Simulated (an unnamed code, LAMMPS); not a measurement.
# Zn2+ FSI- in sulfolane and diethyl carbonate, from a frame at 350 K (184 atoms): geometry optimisation, part 4 of 4

How does Zn2+ FSI- in sulfolane and diethyl carbonate, from a frame at 350 K (184 atoms) relax, and what do bonds, charges and levels look like afterwards?

unnamed code; Kohn-Sham DFT, PBE+D4, PAW (set soft_2), plane waves.

The cell: 45 C, 33 O, 90 H, 9 S, 2 N, 4 F and 1 Zn. The network of contacts between molecules at the start is that of the classical potential that made the cell. Sampling is at Γ alone, for a cell whose shortest periodic width is 12 Å.

So far. Step 4 (Cell and atoms relaxed): The relaxation changed the energy by -62.1 meV/atom, and atoms moved by 0.74 Å r.m.s., 2.3 Å at most.

**7. A changed input**

A doubtful change is made on purpose, to see how the program answers.

input.yaml

```yaml
crystal:
  lattice:
    - [12.06499, 0.0, 0.0]
    - [0.0, 12.06499, 0.0]
    - [0.0, 0.0, 12.06499]
  atoms:
    [... the 184 atom lines of step 3 ...]
kpoints:
  mp_grid: { grid: [1, 1, 1] }
hamiltonian:
  xc: pbe
  dispersion: d4
scf:
  occupations: { method: fixed }
  max_iter: 75
output:
  forces: true
total_charge: 10
```

Run with:

```console
$ dft run input.yaml --threads 4 --pin off --max-ram 8192MiB --backend cpu --events-out ev --progress --plain --runs-dir out
```

Numbers of over 12 decimals in the logs are rounded to 6 here.

Output:

```text
Engine: dft, x86_64-unknown-linux-gnu
Pseudopotentials: kind: paw
Pseudopotential: C, paw, valence charge 4, recommended cutoff 420 eV (normal), C.paw
Pseudopotential: O, paw, valence charge 6, recommended cutoff 420 eV (normal), O.paw
Pseudopotential: H, paw, valence charge 1, recommended cutoff 420 eV (normal), H.paw
Pseudopotential: S, paw, valence charge 6, recommended cutoff 420 eV (normal), S.paw
Pseudopotential: N, paw, valence charge 5, recommended cutoff 420 eV (normal), N.paw
Pseudopotential: F, paw, valence charge 7, recommended cutoff 420 eV (normal), F.paw
Pseudopotential: Zn, paw, valence charge 12, recommended cutoff 420 eV (normal), Zn.paw
[... 5 lines on functional and potentials left out ...]
Crystal: 184 atoms, lattice volume = 1756.228 Å³
Basis set: ecut = 420 eV, 34457 PW (Γ), exchange–correlation on 162×162×162 points (8 copies of the dense FFT grid, shifted against one another)
Bands: 465, of which v1, the nominal top of the filled ones, is band 281 counted from 1 (280 counted from 0)
Symmetry: 1 space group operations
Space group: P1 (ITA 1), of the structure as read, at distance tolerance 1.2e-4 Å
k-points: 1
[... 15 lines on functional and potentials left out ...]
Initial density: superposition of atomic densities (neutral atoms scaled as one to the charged cell's electrons: chi_scale 0, normalization atom), corrected by the library's trained network
Initial wavefunctions: pseudopotential atomic-orbital guess
Functional: x = pbe(κ = 0.804, μ = 0.219515), c = pbe(β = 0.066725)
SCF iter   1: F=—  HF=-46881.837764 eV  |F-HF|=—  |Δ(HF+E_count)|=         —  Δρ=4.26e-2  dr2=8.36e1  ethr=1.77e-3  ⟨swp⟩=4.0  Hψ=1628  notcnv=0  defer=182
preconditioner: auto → Resta (q_TF=auto, 2.256 Å⁻¹)  ε∞=2.5  [insulator: Δε(μ)=0.047 eV  Ē_g=16.812 eV  n_scr=340 (ndim 8)  ℏωp=20.7 eV  f_vac=0.184  ε∞_Penn≈2.5]
SCF iter   2: F=—  HF=-46891.893975 eV  |F-HF|=—  |Δ(HF+E_count)|=    1.01e1  Δρ=6.26e-2  dr2=1.30e2  ethr=1.77e-3  ⟨swp⟩=3.0  Hψ=761  notcnv=0  defer=181
SCF iter   3: F=—  HF=-46880.820937 eV  |F-HF|=—  |Δ(HF+E_count)|=    1.11e1  Δρ=4.86e-2  dr2=8.39e1  ethr=1.77e-3  ⟨swp⟩=2.0  Hψ=752  notcnv=0  defer=182
SCF iter   4: F=—  HF=-46876.377030 eV  |F-HF|=—  |Δ(HF+E_count)|=    4.44e0  Δρ=3.43e-2  dr2=5.76e1  ethr=1.77e-3  ⟨swp⟩=2.0  Hψ=724  notcnv=0  defer=179
SCF iter   5: F=—  HF=-46874.440389 eV  |F-HF|=—  |Δ(HF+E_count)|=    1.94e0  Δρ=2.81e-2  dr2=3.51e1  ethr=1.77e-3  ⟨swp⟩=2.0  Hψ=340  notcnv=0  defer=180
SCF iter   6: F=—  HF=-46873.763503 eV  |F-HF|=—  |Δ(HF+E_count)|=   6.77e-1  Δρ=3.78e-2  dr2=4.29e1  ethr=1.77e-3  ⟨swp⟩=1.0  Hψ=473  notcnv=0  defer=180
SCF iter   7: F=—  HF=-46874.314653 eV  |F-HF|=—  |Δ(HF+E_count)|=   5.51e-1  Δρ=3.50e-2  dr2=4.66e1  ethr=1.77e-3  ⟨swp⟩=2.0  Hψ=548  notcnv=0  defer=179
SCF iter   8: F=—  HF=-46872.950285 eV  |F-HF|=—  |Δ(HF+E_count)|=    1.36e0  Δρ=2.35e-2  dr2=2.02e1  ethr=1.77e-3  ⟨swp⟩=1.0  Hψ=473  notcnv=0  defer=179
SCF iter   9: F=—  HF=-46872.457518 eV  |F-HF|=—  |Δ(HF+E_count)|=   4.93e-1  Δρ=2.04e-2  dr2=1.81e1  ethr=1.77e-3  ⟨swp⟩=1.0  Hψ=286  notcnv=0  defer=179
SCF iter  10: F=—  HF=-46872.170702 eV  |F-HF|=—  |Δ(HF+E_count)|=   2.87e-1  Δρ=1.84e-2  dr2=1.57e1  ethr=1.77e-3  ⟨swp⟩=1.0  Hψ=473  notcnv=0  defer=179
[...]
SCF iter  40: F=—  HF=-46871.795281 eV  |F-HF|=—  |Δ(HF+E_count)|=   2.12e-3  Δρ=7.46e-3  dr2=2.04e0  ethr=5.13e-5  ⟨swp⟩=1.0  Hψ=286  notcnv=0  defer=179  recentre
SCF iter  41: F=—  HF=-46871.792563 eV  |F-HF|=—  |Δ(HF+E_count)|=   2.72e-3  Δρ=5.48e-3  dr2=1.07e0  ethr=5.13e-5  ⟨swp⟩=1.0  Hψ=286  notcnv=0  defer=179
SCF iter  42: F=—  HF=-46871.791768 eV  |F-HF|=—  |Δ(HF+E_count)|=   7.95e-4  Δρ=5.01e-3  dr2=8.96e-1  ethr=5.13e-5  ⟨swp⟩=1.0  Hψ=286  notcnv=0  defer=179
SCF iter  43: F=—  HF=-46871.792155 eV  |F-HF|=—  |Δ(HF+E_count)|=   3.87e-4  Δρ=8.37e-3  dr2=2.57e0  ethr=5.13e-5  ⟨swp⟩=1.0  Hψ=286  notcnv=0  defer=179  recentre
SCF iter  44: F=—  HF=-46871.792021 eV  |F-HF|=—  |Δ(HF+E_count)|=   1.35e-4  Δρ=8.03e-3  dr2=2.33e0  ethr=5.13e-5  ⟨swp⟩=1.0  Hψ=286  notcnv=0  defer=179
SCF iter  45: F=—  HF=-46871.791719 eV  |F-HF|=—  |Δ(HF+E_count)|=   3.02e-4  Δρ=3.17e-3  dr2=3.81e-1  ethr=5.13e-5  ⟨swp⟩=1.0  Hψ=286  notcnv=0  defer=179
SCF iter  46: F=—  HF=-46871.794779 eV  |F-HF|=—  |Δ(HF+E_count)|=   3.06e-3  Δρ=2.32e-3  dr2=1.85e-1  ethr=1.78e-7  ⟨swp⟩=44.0  Hψ=3615  notcnv=0
Mixer restart at iter 46: flushing history
iteration 46: the SCF's residuals had fallen too slowly under its mixing. It goes on by minimising its free energy, and can end on another state than longer mixing would; under `scf.algorithm: density_mixing` no SCF does so, but by `scf.convergence.dm_fallback`
SCF iter  47: F=—  HF=-46871.866347 eV  |F-HF|=—  |Δ(HF+E_count)|=   7.16e-2  Δρ=1.26e-2  dr2=6.78e0  ethr=1.78e-7  ⟨swp⟩=27.0  Hψ=3529  notcnv=0
SCF iter  48: F=—  HF=-46871.819286 eV  |F-HF|=—  |Δ(HF+E_count)|=   4.71e-2  Δρ=9.17e-3  dr2=3.16e0  ethr=1.78e-7  ⟨swp⟩=24.0  Hψ=2717  notcnv=0
```

Elapsed: 60 s, on 4 threads of Intel Xeon 6975P-C (Granite Rapids), shared host; peak memory 2.8 GiB.

Residual by cycle:

cycle, log10 residual and a bar from the least value:
```
        1        1.9 ##############################
        5        1.5 #########################
       10        1.2 #####################
       14        1.2 #####################
       18        0.9 #################
       22        0.6 ##############
       27        0.5 #############
       31       -0.4 ##
       35        0.3 ###########
       39       -0.5 
       44        0.4 ###########
       48        0.5 #############
```

The run was cut off at its time limit.

After 48 cycles the residual stands at 3.2.

The change made on purpose: total_charge = 10.

**8. Other settings**

Changed here: basis.ecutrho_ratio = 8, hamiltonian.pseudopotentials.kind = "paw" and hamiltonian.pseudopotentials.source = "dft".

This step: Kohn-Sham DFT, PBE+D4, PAW (dft set), plane waves (unnamed code).

input.yaml, the sections that differ from step 7:

```yaml
hamiltonian:
  xc: pbe
  dispersion: d4
  pseudopotentials: { kind: paw, source: dft }
scf:
  occupations: { method: fixed }
output:
  forces: true
  stress: true
  populations: true
  dos:
    method: { smearing: { sigma: 0.15 } }
    de: 0.1
    projected: { site_lists: { C: [C], F: [F], H: [H], "N": ["N"], O: [O] } }
  eigenvalues: true
basis:
  ecutrho_ratio: 8
# crystal, kpoints: as in step 7
# total_charge: removed
```

Output:

```text
Engine: dft, x86_64-unknown-linux-gnu
Pseudopotentials: kind: paw
Pseudopotential: C, paw, valence charge 4, recommended cutoff 820 eV (normal), C.paw
Pseudopotential: O, paw, valence charge 6, recommended cutoff 930 eV (normal), O.paw
Pseudopotential: H, paw, valence charge 1, recommended cutoff 800 eV (normal), H.paw
Pseudopotential: S, paw, valence charge 6, recommended cutoff 510 eV (normal), S.paw
Pseudopotential: N, paw, valence charge 5, recommended cutoff 870 eV (normal), N.paw
Pseudopotential: F, paw, valence charge 7, recommended cutoff 1050 eV (normal), F.paw
Pseudopotential: Zn, paw, valence charge 20, recommended cutoff 660 eV (normal), Zn.paw
[... 5 lines on functional and potentials left out ...]
Error: memory limit exceeded: the `scf loop` phase needs 10.18 GiB against the run's memory maximum of 8.00 GiB; largest carriers: ion tables 3.64 GiB, eigensolver slots 2.13 GiB, density mixer 1.26 GiB, iteration grids 0.79 GiB, wavefunctions 0.48 GiB; this run sums exchange and correlation above basis.xc_grid: [...]
with nothing else changed it takes a maximum of at least 10.19 GiB, with nothing to spare, and 11.21 GiB leaves up to a tenth: --max-ram 11.21GiB where that set the maximum, else more of the term that did, and with no share typed, where 11.21 GiB is over 0.88 of the host's memory or its container's limit, [...]
```

Run time: 3.5 s. Hardware: 4 threads; peak memory 1.2 GiB.

The input was rejected at the start.

The program's message: “Error: memory limit exceeded: the `scf loop` phase needs 10.18 GiB against the run's memory maximum of 8.00 GiB; largest carriers: ion tables 3.64 GiB, eigensolver slots 2.13 GiB, density mixer 1.26 G …”

The refusal is over memory: the job needs 10.18 GiB where 8.00 GiB were allowed.

Runs without a result: basis.ecutrho_ratio = 8, hamiltonian.pseudopotentials.kind = "paw" and hamiltonian.pseudopotentials.source = "dft" (refused).

**9. Summary of results**

```
energy change in the relaxation                  : -62.11 meV/atom
r.m.s. displacement                              : 0.739 Å
largest displacement                             : 2.258 Å
free energy per atom                             : -254.8348 eV/atom
pressure                                         : 0.0004495 GPa
r.m.s. force component                           : 0.00272 eV/Å
gap (highest filled to lowest empty level) : 5.27 eV
wall time of the 4 DFT runs                      : 11 min
```

Relaxation lowers the energy by 62.1 meV/atom and moves atoms by 0.74 Å r.m.s.; the r.m.s. force component goes from 1.0 to 0.0027 eV/Å, the pressure goes from 5.0 to 4.5e-4 GPa, and the gap from 4.37 to 5.27 eV. Displacements are taken in the final cell, so they leave out its strain. By the final cutoffs no bond was broken or made. The cell grew by 8.2 % in volume. First to last step the energy falls by 11.428 eV, across changes of basis; the largest move, 2.26 Å, is that of F179. The O-Zn bonds change most in mean length: from 1.954 Å (spread 0.099) to 2.106 Å (spread 0.053). With the cutoffs above, 89 % of C atoms have 4, all F atoms have 1, all H atoms have 1 and all N atoms have 2 bonded neighbours. Between filled and empty levels lie 5.27 eV (at Γ alone); a semilocal functional tends to put such gaps too low. In a disordered cell it changes from sample to sample and from frame to frame.

Caveats: The network of contacts between molecules at the start is that of the classical potential that made the cell; in DFT atoms moved by 0.74 Å r.m.s.

[Logs are printed without paths, hosts, clocks, repeated set-up lines and the standing remarks that a program may print on its own settings, such as how far it seeks lower states.]

[Hosts, paths, dates, database ids (printed as entryN), source tags and the programs' standing remarks are cut or masked in the printed files.]
